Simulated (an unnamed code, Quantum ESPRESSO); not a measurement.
# Charging Zr(0001), 4 layers, one monolayer of Na on fcc sites, part 3 of 6

Aim: potential against charge for Zr(0001), 4 layers, one monolayer of Na on fcc sites facing a metal electrode, and the capacitance that follows.

Quantum ESPRESSO 7.5; plane-wave DFT, PBE, GBRV ultrasoft pseudopotentials; geometry by the unnamed code with PAW datasets.

So far. Step 3 (Self-consistent run: charge -0.0271 e): Inside the slab this potential holds the local part of the pseudopotentials, which can be repulsive at the nuclei; only its value in the vacuum has a meaning of its own. Step 3 (Self-consistent run: charge -0.0271 e): Gauss's law asks for a slope of 180.95 q/A = -0.543 eV/Å in the gap; the run gives -0.540.

## (4) SCF with pw.x: charge -0.0136 e

The charge is stepped; where the run before has converged, its density is the start.

Input file q1.in:

```
&control
  prefix = 'q1'
  outdir = './out'
  pseudo_dir = './pseudo'
  calculation = 'scf'
  tprnfor = .true.
/
&system
  ibrav = 0
  nat = 5
  ntyp = 2
  ecutwfc = 40
  ecutrho = 200
  occupations = 'smearing'
  smearing = 'mv'
  degauss = 0.02
  assume_isolated = 'esm'
  esm_bc = 'bc3'
  tot_charge = -0.0136
/
&electrons
  conv_thr = 1e-08
  mixing_beta = 0.4
  electron_maxstep = 120
  mixing_mode = 'local-TF'
  startingpot = 'file'
/
ATOMIC_SPECIES
  Zr  91.2240  zr_pbe_v1.uspp.F.UPF
  Na  22.9898  na_pbe_v1.5.uspp.F.UPF
CELL_PARAMETERS angstrom
  3.22999999998630 0.00000000000000 0.00000000000000
  1.61499999999315 2.79726205421187 0.00000000000000
  0.00000000000000 0.00000000000000 25.71808500000000
ATOMIC_POSITIONS crystal
  Zr  0.666666666667 0.666666666667 -0.185556790088
  Zr  -0.000000000000 -0.000000000000 -0.085522320188
  Zr  0.666666666667 0.666666666667 0.017015882263
  Zr  -0.000000000000 -0.000000000000 0.114954678093
  Na  0.333333333333 0.333333333333 0.230077989858
K_POINTS automatic
  12 12 1 0 0 0
```

The run is started by

```bash
cp -r out/q0.save out/q1.save
OMP_NUM_THREADS=1 mpirun -n 4 pw.x -nk 4 -in q1.in > q1.out
```

The log of the run:

```text
[banner, memory and clock lines left out]
Program PWSCF v.7.5 starts
[...]
Message from routine setup:
[...]
number of electrons       =        57.01
     number of Kohn-Sham states=           34
     kinetic-energy cutoff     =      40.0000  Ry
     charge density cutoff     =     200.0000  Ry
[...]
number of k points=    19  Marzari-Vanderbilt smearing, width (Ry)=  0.0200
[...]
Dense  grid:    74985 G-vectors     FFT dimensions: (  27,  27, 225)
[...]
The initial density is read from file :
[...]
negative rho (up, down):  2.459E-01 0.000E+00
     Starting wfcs are   57 randomized atomic wfcs
[...]
negative rho (up, down):  2.469E-01 0.000E+00
[...]
estimated scf accuracy    <       4.45196190 Ry
[...]
negative rho (up, down):  2.466E-01 0.000E+00
[...]
estimated scf accuracy    <       0.32050030 Ry
[...]
negative rho (up, down):  2.464E-01 0.000E+00
[...]
estimated scf accuracy    <       0.18235909 Ry
[...]
negative rho (up, down):  2.461E-01 0.000E+00
[...]
estimated scf accuracy    <       0.11042876 Ry
[...]
negative rho (up, down):  2.461E-01 0.000E+00
[...]
estimated scf accuracy    <       2.43730318 Ry
[...]
negative rho (up, down):  2.461E-01 0.000E+00
[...]
estimated scf accuracy    <       0.00798734 Ry
[...]
negative rho (up, down):  2.461E-01 0.000E+00
[...]
estimated scf accuracy    <       0.04066791 Ry
[...]
negative rho (up, down):  2.459E-01 0.000E+00
[...]
estimated scf accuracy    <       0.04805334 Ry
[...]
negative rho (up, down):  2.458E-01 0.000E+00
[...]
estimated scf accuracy    <       0.08127692 Ry
[...]
negative rho (up, down):  2.458E-01 0.000E+00
[...]
estimated scf accuracy    <       0.03478327 Ry
[...]
negative rho (up, down):  2.457E-01 0.000E+00
[...]
estimated scf accuracy    <       0.04959302 Ry
[...]
negative rho (up, down):  2.458E-01 0.000E+00
[...]
estimated scf accuracy    <       0.01446682 Ry
[...]
negative rho (up, down):  2.458E-01 0.000E+00
[...]
estimated scf accuracy    <       0.05728980 Ry
[...]
negative rho (up, down):  2.459E-01 0.000E+00
[...]
estimated scf accuracy    <       0.01576168 Ry
[...]
negative rho (up, down):  2.459E-01 0.000E+00
[...]
estimated scf accuracy    <       0.01226537 Ry
[...]
negative rho (up, down):  2.459E-01 0.000E+00
[...]
estimated scf accuracy    <       0.01326268 Ry
[...]
negative rho (up, down):  2.458E-01 0.000E+00
[...]
estimated scf accuracy    <       0.00825361 Ry
[...]
negative rho (up, down):  2.460E-01 0.000E+00
[...]
estimated scf accuracy    <       0.00215456 Ry
[...]
negative rho (up, down):  2.459E-01 0.000E+00
[...]
estimated scf accuracy    <       0.00004348 Ry
[...]
negative rho (up, down):  2.459E-01 0.000E+00
[...]
estimated scf accuracy    <       0.00014491 Ry
[...]
negative rho (up, down):  2.459E-01 0.000E+00
[...]
estimated scf accuracy    <       0.00016052 Ry
[...]
negative rho (up, down):  2.460E-01 0.000E+00
[...]
estimated scf accuracy    <       0.00015644 Ry
[...]
negative rho (up, down):  2.459E-01 0.000E+00
[...]
estimated scf accuracy    <       0.00016891 Ry
[...]
negative rho (up, down):  2.459E-01 0.000E+00
[...]
estimated scf accuracy    <       0.00009547 Ry
[...]
negative rho (up, down):  2.459E-01 0.000E+00
[...]
estimated scf accuracy    <       0.00012725 Ry
[...]
negative rho (up, down):  2.459E-01 0.000E+00
[...]
estimated scf accuracy    <       0.00026814 Ry
[...]
negative rho (up, down):  2.459E-01 0.000E+00
[...]
estimated scf accuracy    <       0.00012956 Ry
[...]
negative rho (up, down):  2.460E-01 0.000E+00
[...]
estimated scf accuracy    <       0.00006282 Ry
[...]
negative rho (up, down):  2.459E-01 0.000E+00
[...]
estimated scf accuracy    <       0.00000581 Ry
[...]
negative rho (up, down):  2.459E-01 0.000E+00
[...]
estimated scf accuracy    <       0.00000782 Ry
[...]
negative rho (up, down):  2.459E-01 0.000E+00
[...]
estimated scf accuracy    <       0.00000048 Ry
[...]
negative rho (up, down):  2.459E-01 0.000E+00
[...]
estimated scf accuracy    <       0.00000098 Ry
[...]
negative rho (up, down):  2.460E-01 0.000E+00
[...]
estimated scf accuracy    <       0.00000291 Ry
[...]
negative rho (up, down):  2.460E-01 0.000E+00
[...]
estimated scf accuracy    <       0.00000163 Ry
[...]
negative rho (up, down):  2.460E-01 0.000E+00
[...]
estimated scf accuracy    <       0.00000112 Ry
[...]
negative rho (up, down):  2.460E-01 0.000E+00
[...]
estimated scf accuracy    <       0.00000004 Ry
[...]
negative rho (up, down):  2.460E-01 0.000E+00
[...]
estimated scf accuracy    <       0.00000006 Ry
[...]
negative rho (up, down):  2.460E-01 0.000E+00
[...]
estimated scf accuracy    <       0.00000009 Ry
[...]
negative rho (up, down):  2.460E-01 0.000E+00
[...]
estimated scf accuracy    <       0.00000002 Ry
[...]
negative rho (up, down):  2.460E-01 0.000E+00
[...]
the Fermi energy is    -1.8623 ev
!    total energy              =    -491.84394103 Ry
     estimated scf accuracy    <          8.2E-09 Ry
     smearing contrib. (-TS)   =      -0.00124846 Ry
     internal energy E=F+TS    =    -491.84269257 Ry
[...]
one-electron contribution =  -50709.50008737 Ry
     hartree contribution      =   25344.27781625 Ry
     xc contribution           =     -85.25764499 Ry
     ewald contribution        =   24958.63722355 Ry
     convergence has been achieved in  40 iterations
     negative rho (up, down):  2.460E-01 0.000E+00
[...]
Total force =     0.024810     Total SCF correction =     0.000385
[...]
```

This step gave:

```
Fermi energy                                                   : -1.862 eV
vacuum line at the lower end of the cell, over the Fermi level : 4.168 eV
slope of the potential above                                   : -0.2717 eV/Å
vacuum line at the upper end of the cell, over the Fermi level : 1.862 eV
```

The electrode's potential over the Fermi level goes from 0.847 to 1.862 eV, the far face's from 4.179 to 4.168 eV.

## (5) SCF with pw.x

q2.in is the input of step 4 with these lines changed:

```diff
@@ -1,3 +1,3 @@
 &control
-  prefix = 'q1'
+  prefix = 'q2'
   outdir = './out'
@@ -18,3 +18,3 @@
   esm_bc = 'bc3'
-  tot_charge = -0.0136
+  tot_charge = 0.0
 /
```

The run is started by

```bash
cp -r out/q1.save out/q2.save
OMP_NUM_THREADS=1 mpirun -n 4 pw.x -nk 4 -in q2.in > q2.out
```

The log of the run:

```text
[banner, memory and clock lines left out]
Program PWSCF v.7.5 starts
[...]
Message from routine setup:
[...]
number of electrons       =        57.00
     number of Kohn-Sham states=           35
     kinetic-energy cutoff     =      40.0000  Ry
     charge density cutoff     =     200.0000  Ry
[...]
number of k points=    19  Marzari-Vanderbilt smearing, width (Ry)=  0.0200
[...]
Dense  grid:    74985 G-vectors     FFT dimensions: (  27,  27, 225)
[...]
The initial density is read from file :
[...]
negative rho (up, down):  2.459E-01 0.000E+00
     Starting wfcs are   57 randomized atomic wfcs
[...]
negative rho (up, down):  2.470E-01 0.000E+00
[...]
estimated scf accuracy    <       4.46490448 Ry
[...]
negative rho (up, down):  2.466E-01 0.000E+00
[...]
estimated scf accuracy    <       0.29417210 Ry
[...]
negative rho (up, down):  2.464E-01 0.000E+00
[...]
estimated scf accuracy    <       0.14990665 Ry
[...]
negative rho (up, down):  2.460E-01 0.000E+00
[...]
estimated scf accuracy    <       0.08122588 Ry
[...]
negative rho (up, down):  2.460E-01 0.000E+00
[...]
estimated scf accuracy    <       0.11738096 Ry
[...]
negative rho (up, down):  2.457E-01 0.000E+00
[...]
estimated scf accuracy    <       0.01422975 Ry
[...]
negative rho (up, down):  2.459E-01 0.000E+00
[...]
estimated scf accuracy    <       0.09881165 Ry
[...]
negative rho (up, down):  2.459E-01 0.000E+00
[...]
estimated scf accuracy    <       0.03559688 Ry
[...]
negative rho (up, down):  2.458E-01 0.000E+00
[...]
estimated scf accuracy    <       0.03028376 Ry
[...]
negative rho (up, down):  2.458E-01 0.000E+00
[...]
estimated scf accuracy    <       0.04286440 Ry
[...]
negative rho (up, down):  2.459E-01 0.000E+00
[...]
estimated scf accuracy    <       0.03826072 Ry
[...]
negative rho (up, down):  2.459E-01 0.000E+00
[...]
estimated scf accuracy    <       0.08863721 Ry
[...]
negative rho (up, down):  2.459E-01 0.000E+00
[...]
estimated scf accuracy    <       0.06816085 Ry
[...]
negative rho (up, down):  2.459E-01 0.000E+00
[...]
estimated scf accuracy    <       0.05196037 Ry
[...]
negative rho (up, down):  2.459E-01 0.000E+00
[...]
estimated scf accuracy    <       0.05902269 Ry
[...]
negative rho (up, down):  2.460E-01 0.000E+00
[...]
estimated scf accuracy    <       0.00107881 Ry
[...]
negative rho (up, down):  2.459E-01 0.000E+00
[...]
estimated scf accuracy    <       0.00043206 Ry
[...]
negative rho (up, down):  2.459E-01 0.000E+00
[...]
estimated scf accuracy    <       0.00002702 Ry
[...]
negative rho (up, down):  2.459E-01 0.000E+00
[...]
estimated scf accuracy    <       0.00004287 Ry
[...]
negative rho (up, down):  2.459E-01 0.000E+00
[...]
estimated scf accuracy    <       0.00002799 Ry
[...]
negative rho (up, down):  2.459E-01 0.000E+00
[...]
estimated scf accuracy    <       0.00004458 Ry
[...]
negative rho (up, down):  2.460E-01 0.000E+00
[...]
estimated scf accuracy    <       0.00006479 Ry
[...]
negative rho (up, down):  2.460E-01 0.000E+00
[...]
estimated scf accuracy    <       0.00003164 Ry
[...]
negative rho (up, down):  2.460E-01 0.000E+00
[...]
estimated scf accuracy    <       0.00001917 Ry
[...]
negative rho (up, down):  2.460E-01 0.000E+00
[...]
estimated scf accuracy    <       0.00001785 Ry
[...]
negative rho (up, down):  2.460E-01 0.000E+00
[...]
estimated scf accuracy    <       0.00000588 Ry
[...]
negative rho (up, down):  2.460E-01 0.000E+00
[...]
estimated scf accuracy    <       0.00000104 Ry
[...]
negative rho (up, down):  2.460E-01 0.000E+00
[...]
estimated scf accuracy    <       0.00000107 Ry
[...]
negative rho (up, down):  2.460E-01 0.000E+00
[...]
estimated scf accuracy    <       0.00000091 Ry
[...]
negative rho (up, down):  2.460E-01 0.000E+00
[...]
estimated scf accuracy    <       0.00000089 Ry
[...]
negative rho (up, down):  2.460E-01 0.000E+00
[...]
estimated scf accuracy    <       0.00000085 Ry
[...]
negative rho (up, down):  2.460E-01 0.000E+00
[...]
estimated scf accuracy    <       0.00000120 Ry
[...]
negative rho (up, down):  2.460E-01 0.000E+00
[...]
estimated scf accuracy    <       0.00000064 Ry
[...]
negative rho (up, down):  2.460E-01 0.000E+00
[...]
estimated scf accuracy    <       0.00000017 Ry
[...]
negative rho (up, down):  2.460E-01 0.000E+00
[...]
estimated scf accuracy    <       0.00000006 Ry
[...]
negative rho (up, down):  2.460E-01 0.000E+00
[...]
estimated scf accuracy    <       0.00000005 Ry
[...]
negative rho (up, down):  2.460E-01 0.000E+00
[...]
the Fermi energy is    -2.9835 ev
!    total energy              =    -491.84017527 Ry
     estimated scf accuracy    <          3.3E-09 Ry
     smearing contrib. (-TS)   =      -0.00125630 Ry
     internal energy E=F+TS    =    -491.83891897 Ry
[...]
one-electron contribution =  -50704.79045204 Ry
     hartree contribution      =   25339.56920727 Ry
     xc contribution           =     -85.25489774 Ry
     ewald contribution        =   24958.63722355 Ry
     convergence has been achieved in  37 iterations
     negative rho (up, down):  2.460E-01 0.000E+00
[...]
Total force =     0.024844     Total SCF correction =     0.000256
[...]
```

Read from the output:

- Fermi energy: -2.983 eV
- slope of the potential above: 3.52e-4 eV/Å
- vacuum line at the upper end of the cell, over the Fermi level: 2.984 eV

The run needed 37 iterations to bring the estimated error under 1e-08 Ry.

The electrode's potential over the Fermi level goes from 1.862 to 2.984 eV, the far face's from 4.168 to 4.168 eV.

## (6) Ground state: charge 0.0136 e

q3.in is the input of step 5 with these lines changed:

```diff
@@ -1,3 +1,3 @@
 &control
-  prefix = 'q2'
+  prefix = 'q3'
   outdir = './out'
@@ -18,3 +18,3 @@
   esm_bc = 'bc3'
-  tot_charge = 0.0
+  tot_charge = 0.0136
 /
```

The run is started by

```bash
cp -r out/q2.save out/q3.save
OMP_NUM_THREADS=1 mpirun -n 4 pw.x -nk 4 -in q3.in > q3.out
```

The log of the run:

```text
[banner, memory and clock lines left out]
Program PWSCF v.7.5 starts
[...]
Message from routine setup:
[...]
number of electrons       =        56.99
     number of Kohn-Sham states=           34
     kinetic-energy cutoff     =      40.0000  Ry
     charge density cutoff     =     200.0000  Ry
[...]
number of k points=    19  Marzari-Vanderbilt smearing, width (Ry)=  0.0200
[...]
Dense  grid:    74985 G-vectors     FFT dimensions: (  27,  27, 225)
[...]
The initial density is read from file :
[...]
negative rho (up, down):  2.459E-01 0.000E+00
     Starting wfcs are   57 randomized atomic wfcs
[...]
negative rho (up, down):  2.470E-01 0.000E+00
[...]
estimated scf accuracy    <       4.36179921 Ry
[...]
negative rho (up, down):  2.467E-01 0.000E+00
[...]
estimated scf accuracy    <       0.28364028 Ry
[...]
negative rho (up, down):  2.464E-01 0.000E+00
[...]
estimated scf accuracy    <       0.14891475 Ry
[...]
negative rho (up, down):  2.461E-01 0.000E+00
[...]
estimated scf accuracy    <       0.08620673 Ry
[...]
negative rho (up, down):  2.461E-01 0.000E+00
[...]
estimated scf accuracy    <       1.88947485 Ry
[...]
negative rho (up, down):  2.460E-01 0.000E+00
[...]
estimated scf accuracy    <       0.00601360 Ry
[...]
negative rho (up, down):  2.461E-01 0.000E+00
[...]
estimated scf accuracy    <       0.02695062 Ry
[...]
negative rho (up, down):  2.459E-01 0.000E+00
[...]
estimated scf accuracy    <       0.03096873 Ry
[...]
negative rho (up, down):  2.458E-01 0.000E+00
[...]
estimated scf accuracy    <       0.06760627 Ry
[...]
negative rho (up, down):  2.458E-01 0.000E+00
[...]
estimated scf accuracy    <       0.03164290 Ry
[...]
negative rho (up, down):  2.458E-01 0.000E+00
[...]
estimated scf accuracy    <       0.03324574 Ry
[...]
negative rho (up, down):  2.459E-01 0.000E+00
[...]
estimated scf accuracy    <       0.00803743 Ry
[...]
negative rho (up, down):  2.458E-01 0.000E+00
[...]
estimated scf accuracy    <       0.00434855 Ry
[...]
negative rho (up, down):  2.458E-01 0.000E+00
[...]
estimated scf accuracy    <       0.00712780 Ry
[...]
negative rho (up, down):  2.459E-01 0.000E+00
[...]
estimated scf accuracy    <       0.00570282 Ry
[...]
negative rho (up, down):  2.460E-01 0.000E+00
[...]
estimated scf accuracy    <       0.00020470 Ry
[...]
negative rho (up, down):  2.459E-01 0.000E+00
[...]
estimated scf accuracy    <       0.00190834 Ry
[...]
negative rho (up, down):  2.459E-01 0.000E+00
[...]
estimated scf accuracy    <       0.00061134 Ry
[...]
negative rho (up, down):  2.459E-01 0.000E+00
[...]
estimated scf accuracy    <       0.00016139 Ry
[...]
negative rho (up, down):  2.459E-01 0.000E+00
[...]
estimated scf accuracy    <       0.00025396 Ry
[...]
negative rho (up, down):  2.460E-01 0.000E+00
[...]
estimated scf accuracy    <       0.00001111 Ry
[...]
negative rho (up, down):  2.460E-01 0.000E+00
[...]
estimated scf accuracy    <       0.00000727 Ry
[...]
negative rho (up, down):  2.460E-01 0.000E+00
[...]
estimated scf accuracy    <       0.00000624 Ry
[...]
negative rho (up, down):  2.460E-01 0.000E+00
[...]
estimated scf accuracy    <       0.00000616 Ry
[...]
negative rho (up, down):  2.460E-01 0.000E+00
[...]
estimated scf accuracy    <       0.00000586 Ry
[...]
negative rho (up, down):  2.459E-01 0.000E+00
[...]
estimated scf accuracy    <       0.00000374 Ry
[...]
negative rho (up, down):  2.459E-01 0.000E+00
[...]
estimated scf accuracy    <       0.00000166 Ry
[...]
negative rho (up, down):  2.460E-01 0.000E+00
[...]
estimated scf accuracy    <       0.00000080 Ry
[...]
negative rho (up, down):  2.460E-01 0.000E+00
[...]
estimated scf accuracy    <       0.00000077 Ry
[...]
negative rho (up, down):  2.460E-01 0.000E+00
[...]
estimated scf accuracy    <       0.00000010 Ry
[...]
negative rho (up, down):  2.460E-01 0.000E+00
[...]
estimated scf accuracy    <       0.00000006 Ry
[...]
negative rho (up, down):  2.460E-01 0.000E+00
[...]
the Fermi energy is    -4.1736 ev
!    total energy              =    -491.83614500 Ry
     estimated scf accuracy    <          9.9E-09 Ry
     smearing contrib. (-TS)   =      -0.00124096 Ry
     internal energy E=F+TS    =    -491.83490404 Ry
[...]
one-electron contribution =  -50699.80766604 Ry
     hartree contribution      =   25334.58743343 Ry
     xc contribution           =     -85.25189498 Ry
     ewald contribution        =   24958.63722355 Ry
     convergence has been achieved in  32 iterations
     negative rho (up, down):  2.460E-01 0.000E+00
[...]
Total force =     0.024668     Total SCF correction =     0.000812
[...]
```

Numbers from this step:

| Property | Result |
| --- | --- |
| Fermi energy | -4.174 eV |
| vacuum line at the lower end of the cell, over the Fermi level | 4.176 eV |
| slope of the potential above | 0.2728 eV/Å |
| vacuum line at the upper end of the cell, over the Fermi level | 4.174 eV |

The electrode's potential over the Fermi level goes from 2.984 to 4.174 eV, the far face's from 4.168 to 4.176 eV.

[end of part 3 of 6]

[Logs are printed without paths, hosts, clocks, repeated set-up lines and the standing remarks that a program may print on its own settings, such as how far it seeks lower states.]

[Hosts, paths, dates, database ids (printed as entryN), source tags and the programs' standing remarks are cut or masked in the printed files.]

[Maps of the electrostatic potential energy from the unnamed code leave out the sawtooth potential of an applied field or a dipole correction, so their vacuum need not be flat; planar profiles and work functions include it.]
